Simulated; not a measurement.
# Stack of In2S2 under alpha-Al2Se3 ferroelectric layer, shifted by a third of the diagonal in a perpendicular field, part 2 of 2

Aim: how the stack of In2S2 under alpha-Al2Se3 ferroelectric layer, shifted by a third of the diagonal screens a field along its normal, and what the field does to its bands. A positive field points along +c.

Plane-wave DFT, PBE-D3(BJ), built-in PAW.

So far, gap along the path (eV): step 3 (single point, field 0, start network) 0.508; step 4 (field 0.1 V/Å) 0.311.

## 5. Atoms held, field -0.1 V/Å

input.yaml reads:

```yaml
crystal:
  lattice:
    - [3.7910160103, 0.0, 0.0]
    - [-1.8955080051, 3.2831161711, 0.0]
    - [0.0, 0.0, 33.1963183758]
  atoms:
    - { symbol: S, position: [0.3333333333, 0.6666666667, 0.2711144018] }
    - { symbol: In, position: [0.0, 0.0, 0.3085308841] }
    - { symbol: In, position: [0.0, 0.0, 0.3926587796] }
    - { symbol: S, position: [0.3333333333, 0.6666666667, 0.4300500532] }
    - { symbol: Se, position: [0.3333333333, 0.6666666667, 0.5419999989] }
    - { symbol: Al, position: [0.6666666667, 0.3333333333, 0.5756437838] }
    - { symbol: Se, position: [0.6666666667, 0.3333333333, 0.6453460922] }
    - { symbol: Al, position: [0.0, 0.0, 0.6923121614] }
    - { symbol: Se, position: [0.3333333333, 0.6666666667, 0.7288855982] }
kpoints:
  mp_grid: { grid: [12, 12, 1] }
  band_path:
    path: [[0, 0, 0], [0.5, 0, 0], [0.33333333, 0.33333333, 0], [0, 0, 0]]
    npoints: 16
hamiltonian:
  xc: pbe
  dispersion: d3bj
scf:
  occupations: { method: fermi_dirac, width: 0.02585 }
  convergence: { dr2_threshold: 1.0e-10 }
efield:
  axis: 3
  dipole_correction: true
  ramp_position: 0.9669
  ramp_width: 0.0708
  amplitude: -0.1
output:
  write_potential: true
  write_density: true
  volumetric_format: npy
```

Run with:

```
$ dft run input.yaml --threads 4 --pin off --max-ram 8192MiB --backend cpu --events-out ev --progress --plain --runs-dir out
```

Elapsed: 56 s, on 4 threads of AMD EPYC (Zen 3), shared host; peak memory 1.2 GiB; 3.6 min of CPU time.

The dipole is -0.219 e·Å, -0.103 e·Å from its value without field, and the gap 0.711 eV.

## 6. Response, atoms held

This step: plane-wave DFT, PBE-D3(BJ), built-in PAW; response to a field along the normal, atoms held.

The dipoles give the slope, and the difference of two potentials shows where the field is screened.

Numbers from this step:

* equivalent conductor thickness p/(ε₀AE): 15.04 Å
* distance between the outer atoms: 15.20 Å

Table of dipole of the cell by applied field:

```
applied field (V/Å)  dipole of the cell (e·Å)
            -0.1000                    -0.219
             0.0000                    -0.116
             0.1000                   -0.0121
```

Local field over the applied field, running mean. From the potentials at -0.1 and 0.1 V/Å; running mean over 2.8 Å. Table of local field over applied field by z:

```
z (Å)  local field over applied field
    5                           0.997
    6                           0.969
    7                           0.816
    8                           0.509
    9                           0.209
   10                          0.0863
   11                          0.0826
   12                          0.0900
   13                          0.0690
   14                           0.134
   15                           0.341
   16                           0.469
   17                           0.369
   18                           0.171
   19                           0.116
   20                           0.107
   21                          0.0730
   22                          0.0658
   23                          0.0761
   24                           0.155
   25                           0.403
   26                           0.726
   27                           0.940
   28                           0.992
```

Electrons, planar mean, per unit field. Induced electron density against z:

```
z (Å)  induced electron density (e/Å³ per V/Å)
  4.5                                   3.4e-6
  5.0                                   1.1e-5
  5.5                                   3.7e-5
  6.0                                   1.1e-4
  6.5                                   3.3e-4
  7.0                                   9.1e-4
  7.5                                  0.00215
  8.0                                  0.00355
  8.5                                  0.00249
  9.0                                   7.8e-4
  9.5                                   4.8e-4
 10.0                                  -7.0e-4
 10.5                                  -7.8e-4
 11.0                                   7.5e-4
 11.5                                   4.1e-4
 12.0                                  -7.9e-4
 12.5                                  -2.8e-5
 13.0                                  0.00106
 13.5                                   4.8e-5
 14.0                                  -5.7e-4
 14.5                                 -0.00107
 15.0                                 -0.00310
 15.5                                 -0.00232
 16.0                                  -2.0e-4
 16.5                                  0.00183
 17.0                                  0.00306
 17.5                                  0.00158
 18.0                                   6.7e-4
 18.5                                  -2.2e-5
 19.0                                 -0.00175
 19.5                                  -4.1e-4
 20.0                                  0.00136
 20.5                                   7.5e-4
 21.0                                   3.6e-4
 21.5                                   1.7e-4
 22.0                                 -0.00146
 22.5                                  -6.8e-4
 23.0                                  0.00145
 23.5                                   3.8e-4
 24.0                                  -6.9e-4
 24.5                                 -0.00122
 25.0                                 -0.00318
 25.5                                 -0.00311
 26.0                                 -0.00162
 26.5                                  -6.6e-4
 27.0                                  -2.4e-4
 27.5                                  -8.1e-5
 28.0                                  -2.5e-5
 28.5                                  -7.5e-6
```

The smaller of the gaps on the path and on the k-mesh, counted as 0 under 0.03 eV. The gap by applied field:

```
applied field (V/Å)  gap (eV)
            -0.1000     0.711
             0.0000     0.508
             0.1000     0.311
```

By hand: between -0.1 and 0.1 V/Å the dipole changes by 0.2068 e·Å, a slope of 1.034 e·Å²/V. A perfect conductor of thickness t has p = ε₀AEt, so t = 180.95 × 1.034 / 12.446 = 15.04 Å (e/ε₀ = 180.95 V·Å, A in Å²).

The induced dipole is that of a conductor 15.04 Å thick.

## 7. Summary of results

- gap without field: 0.508 eV
- ionisation energy, upper face: 6.53 eV
- electron affinity, upper face: 6.02 eV
- step between the vacuum levels: 1.68 eV
- equivalent conductor thickness, atoms held: 15.0 Å

In words: The induced dipole equals that of a perfect conductor 15.04 Å thick, while the outer atoms lie 15.20 Å apart; an out-of-plane ε follows only once a thickness t is chosen, by 1 − 1/ε = 15.04 Å / t. The two faces differ: the vacuum level above lies 1.68 eV higher than the one below. The gap goes from 0.51 eV to 0.71 eV at -0.1 V/Å. With the field reversed the gap is 0.31 eV at 0.1 V/Å. Semilocal functionals give gaps that are too small, and excitons are not included. Spin-orbit coupling is left out, which matters for the bands of elements this heavy.

[Logs are printed without paths, hosts, clocks, repeated set-up lines and the standing remarks that a program may print on its own settings, such as how far it seeks lower states.]

[Hosts, paths, dates, database ids (printed as entryN), source tags and the programs' standing remarks are cut or masked in the printed files.]

[Maps of the electrostatic potential energy from the program leave out the sawtooth potential of an applied field or a dipole correction, so their vacuum need not be flat; planar profiles and work functions include it.]
